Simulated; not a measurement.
**Bi2Te3 (quintuple layer): the gap up the ladder of methods**

Aim: the gap of Bi2Te3 (quintuple layer) at several levels of theory on one structure, with the time that each takes.

Main program and level: unnamed code; density functionals, hybrids and G0W0, plane waves, PAW.

## (1) Starting point

The cell holds 5 atoms: 3 Te and 2 Bi. Cell: a = 4.426 Å, b = 4.426 Å, c = 38.300 Å, α = 90.0°, β = 90.0°, γ = 120.0°. Vacuum lies along c.

The structure was relaxed with PBE. The runs that relaxed it are not among those shown. Spin-orbit coupling is left out unless a step names it. The Coulomb interaction is cut off across the vacuum.

## (2) PBE on the 6×6×1 mesh

Levels along a band path, at the cheap level, show where the edges lie and whether the meshes to come will hold them.

This step: DFT, PBE, plane waves, PAW; PAW set soft_1.

The input, input.yaml:

```yaml
crystal:
  lattice:
    - [4.4255494105, 0.0, 0.0]
    - [-2.2127747053, 3.8326382152, 0.0]
    - [0.0, 0.0, 38.3]
  atoms:
    - { symbol: Te, position: [0.0, 0.0, 0.5] }
    - { symbol: Bi, position: [0.3333333333, 0.6666666667, 0.5538264211] }
    - { symbol: Bi, position: [0.6666666667, 0.3333333333, 0.4461735789] }
    - { symbol: Te, position: [0.6666666667, 0.3333333333, 0.5988334388] }
    - { symbol: Te, position: [0.3333333333, 0.6666666667, 0.4011665612] }
  periodic: [true, true, false]
kpoints:
  mp_grid: { grid: [6, 6, 1] }
  band_path:
    path:
      - [0, 0, 0]
      - [0.5, 0, 0]
      - [0.3333333333333, 0.3333333333333, 0]
      - [0, 0, 0]
    npoints: 10
hamiltonian:
  xc: pbe
  pseudopotentials: { kind: paw, paw: { folder: soft_1 } }
scf:
  occupations: { method: fermi_dirac, width: 0.02 }
  n_extra_bands: 5
output:
  eigenvalues: true
  write_density: true
  write_potential: true
  elf: true
  volumetric_format: npy
```

Run with:

```bash
dft run input.yaml --threads 4 --pin off --max-ram 17510MiB --backend cpu --events-out ev --progress --plain --runs-dir out
```

Numbers of over 12 decimals in the logs are rounded to 6 here.

What it wrote:

```text
scf.n_extra_bands = 5 over 39 filled bands (N_el = 78.0): the run solves 44 bands
Engine: dft, aarch64-unknown-linux-gnu
Pseudopotentials: kind: paw
Pseudopotential: Te, paw, valence charge 16, recommended cutoff 420 eV (normal), soft_1/Te.paw
Pseudopotential: Bi, paw, valence charge 15, recommended cutoff 420 eV (normal), soft_1/Bi.paw
Functional definition: PBE
  parameter kappa = 0.804
  parameter beta = 0.066725
  exchange = pbe_x(kappa = kappa, mu = beta*pi^2/3)
  correlation = pbe_c(beta = beta)
Crystal: 5 atoms, lattice volume = 649.627 Å³
Basis set: ecut = 420 eV, 12783 PW (Γ)
Bands: 44, of which v1, the nominal top of the filled ones, is band 39 counted from 1 (38 counted from 0)
Symmetry: 12 space group operations
Space group: P-3m1 (ITA 164), of the structure as read, at distance tolerance 8.7e-5 Å
k-points: 7 of 36
Non-local potential: Te, projectors of the file, l = 0: 2, l = 1: 2, l = 2: 2, l = 3: 1
Non-local potential: Bi, projectors of the file, l = 0: 2, l = 1: 2, l = 2: 2, l = 3: 1
PAW form: soft (Blöchl's): semilocal exchange-correlation on the pseudo side does not see the compensation charge
PAW one-centre angular grid: Te, 590 points (default); XC on 64 Gauss nodes
PAW one-centre angular grid: Bi, 590 points (default); XC on 64 Gauss nodes
Initial density: superposition of atomic densities (neutral atoms: chi_scale 0, normalization atom)
Initial wavefunctions: pseudopotential atomic-orbital guess
Functional: x = pbe(κ = 0.804, μ = 0.219515), c = pbe(β = 0.066725)
iter 1 solved again at ethr=2.24e-3 eV; its pass at ethr=3.10e-3 eV (dr2=1.74e0 eV) is discarded
SCF iter   1: F=—  HF=-45740.151242 eV  |F-HF|=—  |Δ(HF+E_count)|=         —  Δρ=1.02e-2  dr2=1.74e0  ethr=2.24e-3  ⟨swp⟩=1.1  Hψ=2110  notcnv=0
preconditioner: auto → Resta (q_TF=auto, 1.916 Å⁻¹)  ε∞=2.1  [insulator: Δε(μ)=1.267 eV  Ē_g=7.486 eV  σ=0.020 eV  W_gap=1.00  n_scr=100 (ndim 8)  ℏωp=7.7 eV  f_vac=0.702  D(μ)=0.00/eV (n_scr^D=0)  ε∞_Penn≈2.1  vacuum switching on, ρ_ref=4.1e-3 e/Å³]
SCF iter   2: F=—  HF=-45739.893478 eV  |F-HF|=—  |Δ(HF+E_count)|=   2.58e-1  Δρ=4.96e-3  dr2=1.14e0  ethr=2.23e-3  ⟨swp⟩=4.0  Hψ=549  notcnv=0
SCF iter   3: F=—  HF=-45739.851287 eV  |F-HF|=—  |Δ(HF+E_count)|=   4.22e-2  Δρ=3.92e-3  dr2=6.27e-1  ethr=1.46e-3  ⟨swp⟩=4.0  Hψ=488  notcnv=0  defer=6
SCF iter   4: F=—  HF=-45739.796472 eV  |F-HF|=—  |Δ(HF+E_count)|=   5.48e-2  Δρ=1.99e-3  dr2=6.61e-2  ethr=8.03e-4  ⟨swp⟩=2.4  Hψ=432  notcnv=0  defer=6
SCF iter   5: F=—  HF=-45739.791431 eV  |F-HF|=—  |Δ(HF+E_count)|=   5.04e-3  Δρ=5.47e-4  dr2=8.68e-3  ethr=8.47e-5  ⟨swp⟩=3.1  Hψ=444  notcnv=0  defer=6
SCF iter   6: F=—  HF=-45739.791046 eV  |F-HF|=—  |Δ(HF+E_count)|=   3.84e-4  Δρ=1.08e-4  dr2=7.06e-5  ethr=1.11e-5  ⟨swp⟩=2.7  Hψ=443  notcnv=0  defer=6
SCF iter   7: F=—  HF=-45739.791200 eV  |F-HF|=—  |Δ(HF+E_count)|=   1.53e-4  Δρ=3.46e-5  dr2=5.36e-6  ethr=9.05e-8  ⟨swp⟩=3.7  Hψ=755  notcnv=0  defer=6
SCF iter   8: F=—  HF=-45739.791202 eV  |F-HF|=—  |Δ(HF+E_count)|=   2.13e-6  Δρ=1.74e-5  dr2=3.72e-6  ethr=6.88e-9  ⟨swp⟩=2.7  Hψ=652  notcnv=0  defer=6
SCF iter   9: F=—  HF=-45739.791201 eV  |F-HF|=—  |Δ(HF+E_count)|=   7.56e-7  Δρ=4.00e-6  dr2=1.06e-7  ethr=1.28e-10  ⟨swp⟩=12.3  Hψ=1481  notcnv=0
SCF iter  10: F=-45739.791201 eV  HF=-45739.791201 eV  |F-HF|=2.31e-9  |Δ(HF+E_count)|=  1.82e-10  Δρ=7.53e-7  dr2=4.84e-9  ethr=1.28e-10  ⟨swp⟩=3.0  Hψ=652  notcnv=0
SCF 1 converged in 10 iterations: F = -45739.791201 eV  dr2 = 4.84e-9
[...]
NSCF: frozen V_eff on 31 k-points
WARN: The output density's exchange-correlation potential varies sharply where the density is thin. Do not read a vacuum level from v_tot or v_xc, or from such a field of the output density. On a cell that repeats whose density bears no net charge and no dipole along the vacuum's axis use v_es (v_loc + v_h of the components); under efield.dipole_correction with no amplitude use v_es + v_field, which holds any externa [...]
SCF converged after 10 iterations
Free energy (F): -45739.791201 eV
Harris-Foulkes:  -45739.791201 eV  (|F-HF|=2.31e-9)
Internal energy: -45739.791201 eV  (E = F + TS)
E sigma→0 (E₀):  -45739.791201 eV
Fermi energy:    -4.963850 eV
--- Per-component energies (eV) ---
  E_band       = -2085.945237
  E_kinetic    = 1017.849827
  E_local      = -214406.160802  (includes V_loc(G=0)·N_el)
  E_nonlocal   = 1014.633921
  E_hartree    = 106313.222661
  E_xc         = -669.831260
  E_vxc        = -566.317408  (∫ρ·V_xc dr)
  E_paw        = -35337.018482  (= ΣΔE_a)
  E_vpaw       = -1772.398646  (= ΣTr[D̂ρ^β])
  E_aug_tail   = 0.000673  (compensation charges beyond the density's cutoff)
  E_ewald      = 96327.512260
  E_smearing   = -0.000000  (= −TS)
  E_closure    = 0.000000  (closes the sum)
  Σ components = -45739.791201   (vs F -45739.791201, Δ=0.00e0)
--- Band table (eV; the first three rows and the last of 7) ---
  k-point 0: bands = [... 35 lower, -6.1895, -5.9179, -5.7187, -5.7187, -4.4857, -3.8529, -3.8529, -3.1048, ... 1 higher]
  k-point 1: bands = [... 35 lower, -6.5911, -5.8037, -5.6631, -5.4779, -4.0213, -3.5127, -3.4394, -2.7672, ... 1 higher]
  k-point 2: bands = [... 35 lower, -6.9379, -6.2809, -5.8529, -5.8150, -3.8836, -3.2044, -3.0312, -2.2654, ... 1 higher]
  k-point 6: bands = [... 35 lower, -7.6002, -6.4675, -5.8174, -5.8174, -3.4477, -2.8643, -2.8643, -1.5925, ... 1 higher]
```

It took 11 s on 4 threads of Arm Neoverse V1, shared host; peak memory 1.1 GiB; 42 s of CPU time.

This step gave:

| Item | Value |
| --- | --- |
| filled bands | 39 |
| gap | 0.9523 eV |
| valence top at | k = (0.100, 0.100, 0.000) |
| conduction bottom at | Γ |
| least direct gap | 1.233 eV |
| cell height | 38.3 Å |
| thickness between outer atoms | 7.571 Å |
| ionisation potential (top face) | 5.438 eV |
| electron affinity (top face) | 4.486 eV |

The gap is indirect, with the least direct gap 0.28 eV higher.

## (3) PBE+SOC on the 6×6×1 mesh

Spin-orbit coupling can split or shift the edges; a non-collinear run measures by how much.

This step: DFT, PBE with spin-orbit coupling, plane waves, PAW; PAW set soft_1.

Changes to input.yaml since step 2:

```diff
@@ -23,11 +23,10 @@
   xc: pbe
-  pseudopotentials: { kind: paw, paw: { folder: soft_1 } }
+  pseudopotentials: { kind: paw_fr, paw: { folder: soft_1 } }
 scf:
   occupations: { method: fermi_dirac, width: 0.02 }
-  n_extra_bands: 5
+  n_extra_bands: 10
+magnetization:
+  noncollinear: true
+  spin_orbit: true
 output:
   eigenvalues: true
-  write_density: true
-  write_potential: true
-  elf: true
-  volumetric_format: npy
```

What it wrote:

```text
[...]
non-collinear run that drives no moment, with spin-orbit: no starting moment large enough to seed its density (crystal.atoms[].spin), no starting occupations that ask for one, no magnetisation constraint and no magnetic field, so the semilocal B_xc is pinned to zero
Crystal: 5 atoms, lattice volume = 649.627 Å³
Basis set: ecut = 420 eV, 12783 PW (Γ)
Bands: 88, of which v1, the nominal top of the filled ones, is band 78 counted from 1 (77 counted from 0)
Symmetry: 12 space group operations + 12 with time reversal
[...]
k-points: 7 of 36
Projection manifold: j_resolved (fully-relativistic pseudo-atomic orbitals)
[...]
SCF iter   1: F=—  HF=-45831.720811 eV  |F-HF|=—  |Δ(HF+E_count)|=         —  Δρ=8.89e-3  dr2=1.13e0  dr2_m=0.00e0 (ungated)  ethr=1.49e-3  |M|=0.00e0 ∫|m|=0.00e0 μB  |m|>n=0.0e0 m-floor=0.0e0 τ_xc=0.0e0  β_m=0.30  ⟨swp⟩=1.3  Hψ=2045  notcnv=0
[...]
site 1: m = (+0.0000, +0.0000, +0.0000) μB, |m| = 0.0000 μB  (R = 1.27 Å)
  site 2: m = (+0.0000, +0.0000, +0.0000) μB, |m| = 0.0000 μB  (R = 1.27 Å)
  site 3: m = (+0.0000, +0.0000, +0.0000) μB, |m| = 0.0000 μB  (R = 1.27 Å)
  site 4: m = (+0.0000, +0.0000, +0.0000) μB, |m| = 0.0000 μB  (R = 1.27 Å)
Free energy (F): -45831.487687 eV
[...]
Internal energy: -45831.487461 eV  (E = F + TS)
E sigma→0 (E₀):  -45831.487574 eV
Entropy (-TS):   -0.000226 eV (-0.045 meV/atom)
Fermi energy:    -5.165713 eV
[...]
--- Band table (eV; the first three rows and the last of 7) ---
  k-point 0: bands = [... 74 lower, -5.5906, -5.5906, -5.3861, -5.3861, -5.0846, -5.0846, -4.1287, -4.1287, ... 6 higher]
  k-point 1: bands = [... 74 lower, -5.5642, -5.5642, -5.2830, -5.2830, -4.4437, -4.4437, -3.8172, -3.8172, ... 6 higher]
  k-point 2: bands = [... 74 lower, -5.8255, -5.8255, -5.5549, -5.5549, -4.1908, -4.1908, -3.1120, -3.1120, ... 6 higher]
  k-point 6: bands = [... 74 lower, -5.7696, -5.7696, -5.7462, -5.7462, -3.6640, -3.6640, -3.2389, -3.2389, ... 6 higher]
[key lines of the parts left out:]
SCF converged after 9 iterations
Magnetization: |M| = 0.0000 μB,  M = (+0.0000, +0.0000, +0.0000) μB
```

It took 2.2 min on 4 threads; peak memory 3.5 GiB; 8.9 min of CPU time.

Numbers from this step:

| Property | Result |
| --- | --- |
| filled bands | 78 |
| gap | 0.1977 eV |
| valence top at | k = (0.200, 0.000, 0.000) |
| conduction bottom at | Γ |
| least direct gap | 0.3015 eV |
| cell height | 38.3 Å |
| thickness between outer atoms | 7.571 Å |
| ionisation potential (top face) | 5.282 eV |
| electron affinity (top face) | 5.085 eV |

The gap by band count is 0.20 eV. The coupling has all but closed it or inverted the bands, so the difference from PBE may be no measure of the shift.

## (4) r2SCAN on the 6×6×1 mesh

The meta-GGA depends on the orbitals through the kinetic-energy density, which usually opens the gap somewhat.

This step: DFT, r2SCAN, plane waves, PAW; PAW set soft_1.

The input, input.yaml:

```yaml
crystal:
  lattice:
    - [4.4255494105, 0.0, 0.0]
    - [-2.2127747053, 3.8326382152, 0.0]
    - [0.0, 0.0, 38.3]
  atoms:
    - { symbol: Te, position: [0.0, 0.0, 0.5] }
    - { symbol: Bi, position: [0.3333333333, 0.6666666667, 0.5538264211] }
    - { symbol: Bi, position: [0.6666666667, 0.3333333333, 0.4461735789] }
    - { symbol: Te, position: [0.6666666667, 0.3333333333, 0.5988334388] }
    - { symbol: Te, position: [0.3333333333, 0.6666666667, 0.4011665612] }
  periodic: [true, true, false]
kpoints:
  mp_grid: { grid: [6, 6, 1] }
  band_path:
    path:
      - [0.0, 0.0, 0.0]
      - [0.5, 0.0, 0.0]
      - [0.3333333333, 0.3333333333, 0.0]
      - [0.1, 0.1, 0.0]
    npoints: 1
hamiltonian:
  xc: r2scan
  pseudopotentials: { kind: paw, paw: { folder: soft_1 } }
scf:
  occupations: { method: fixed }
  n_extra_bands: 5
output:
  eigenvalues: true
  write_density: true
  write_potential: true
  elf: true
  volumetric_format: npy
```

What it wrote:

```text
[...]
Crystal: 5 atoms, lattice volume = 649.627 Å³
Basis set: ecut = 500 eV, 16267 PW (Γ), exchange–correlation on 144×144×1152 points (64 copies of the dense FFT grid, shifted against one another)
Bands: 44, of which v1, the nominal top of the filled ones, is band 39 counted from 1 (38 counted from 0)
Symmetry: 12 space group operations
[...]
k-points: 7 of 36
[...]
--- Band table (eV; the first three rows and the last of 7) ---
  k-point 0: bands = [... 35 lower, -6.4327, -6.1054, -6.0205, -6.0205, -4.4220, -3.9635, -3.9635, -3.0664, ... 1 higher]
  k-point 1: bands = [... 35 lower, -6.8975, -6.0260, -5.9669, -5.7153, -4.0178, -3.6123, -3.4681, -2.7340, ... 1 higher]
  k-point 2: bands = [... 35 lower, -7.2115, -6.5882, -6.1201, -6.0622, -3.8693, -3.2831, -3.0480, -2.2159, ... 1 higher]
  k-point 6: bands = [... 35 lower, -7.9231, -6.7806, -6.0708, -6.0708, -3.4430, -2.8776, -2.8776, -1.5652, ... 1 higher]
[key lines of the parts left out:]
SCF converged after 9 iterations
Free energy (F): -45812.637358 eV
Fermi energy:    -5.715255 eV
```

Run time: 15 s. Hardware: 4 threads; peak memory 2.4 GiB.

Numbers from this step:

```yaml
gap: 1.256 eV
valence_top_at: k = (0.100, 0.100, 0.000)
conduction_bottom_at: Γ
least_direct_gap: 1.599 eV
ionisation_potential_top_face: 5.678 eV
electron_affinity_top_face: 4.422 eV
```

The gap stands +0.30 eV against PBE.

## (5) HSE06 on the 3×3×1 mesh

The screened hybrid is the usual rung above semilocal functionals: a quarter of exact exchange, cut off beyond a few ångström.

This step: DFT, HSE06, plane waves, PAW; PAW set soft_1.

Changes to input.yaml since step 4:

```diff
@@ -13,3 +13,3 @@
 kpoints:
-  mp_grid: { grid: [6, 6, 1] }
+  mp_grid: { grid: [3, 3, 1] }
   band_path:
@@ -22,3 +22,3 @@
 hamiltonian:
-  xc: r2scan
+  xc: hse06
   pseudopotentials: { kind: paw, paw: { folder: soft_1 } }
@@ -27,2 +27,3 @@
   n_extra_bands: 5
+  convergence: { dr2_threshold: 1.0e-10 }
 output:
```

What it wrote:

```text
[...]
davidson cushion auto → on  (no smearing: the cushion is to keep the highest requested band from converging to the state above it; pin scf.eigensolver.cushion to override)
Crystal: 5 atoms, lattice volume = 649.627 Å³
Basis set: ecut = 420 eV, 12783 PW (Γ)
Bands: 44, of which v1, the nominal top of the filled ones, is band 39 counted from 1 (38 counted from 0)
Symmetry: 12 space group operations
[...]
k-points: 3 of 9
[...]
Internal energy: -45760.156416 eV  (E = F + TS)
E sigma→0 (E₀):  -45760.156416 eV
Fermi energy:    -6.221077 eV
[...]
--- Band table (eV) ---
  k-point 0: bands = [... 35 lower, -6.6512, -6.2881, -6.2211, -6.2211, -4.3952, -3.8342, -3.8342, -2.9594, ... 1 higher]
  k-point 1: bands = [... 35 lower, -7.4772, -6.8071, -6.3219, -6.2551, -3.8013, -3.1301, -2.9196, -2.0639, ... 1 higher]
  k-point 2: bands = [... 35 lower, -8.2380, -6.9975, -6.2642, -6.2642, -3.3474, -2.7301, -2.7301, -1.3639, ... 1 higher]
  the weakly bound empty levels are not read free of the cell's end (exact_exchange)
[key lines of the parts left out:]
Free energy (F): -45760.156416 eV
```

It took 1.9 min on 4 threads; peak memory 5.9 GiB.

This step gave:

```
gap                             : 1.444 eV
valence top at                  : k = (0.100, 0.100, 0.000)
conduction bottom at            : Γ
least direct gap                : 1.826 eV
ionisation potential (top face) : 5.839 eV
electron affinity (top face)    : 4.395 eV
```

The gap stands +0.49 eV against PBE.

(Continued in part 2 of 2.)

[Paths, hosts, dates, memory and timing lines, banners, echoed tables and standing remarks are left out of the program output.]

[Logs are printed without paths, hosts, clocks, repeated set-up lines and the standing remarks that a program may print on its own settings, such as how far it seeks lower states.]

[Runs of the session that timed out or met a known fault of the program may be left out.]

[Cells called generated may have been cut or substituted from an entry of the Crystallography Open Database or the Materials Project.]

[Hosts, paths, dates, database ids (printed as entryN), source tags and the programs' standing remarks are cut or masked in the printed files.]
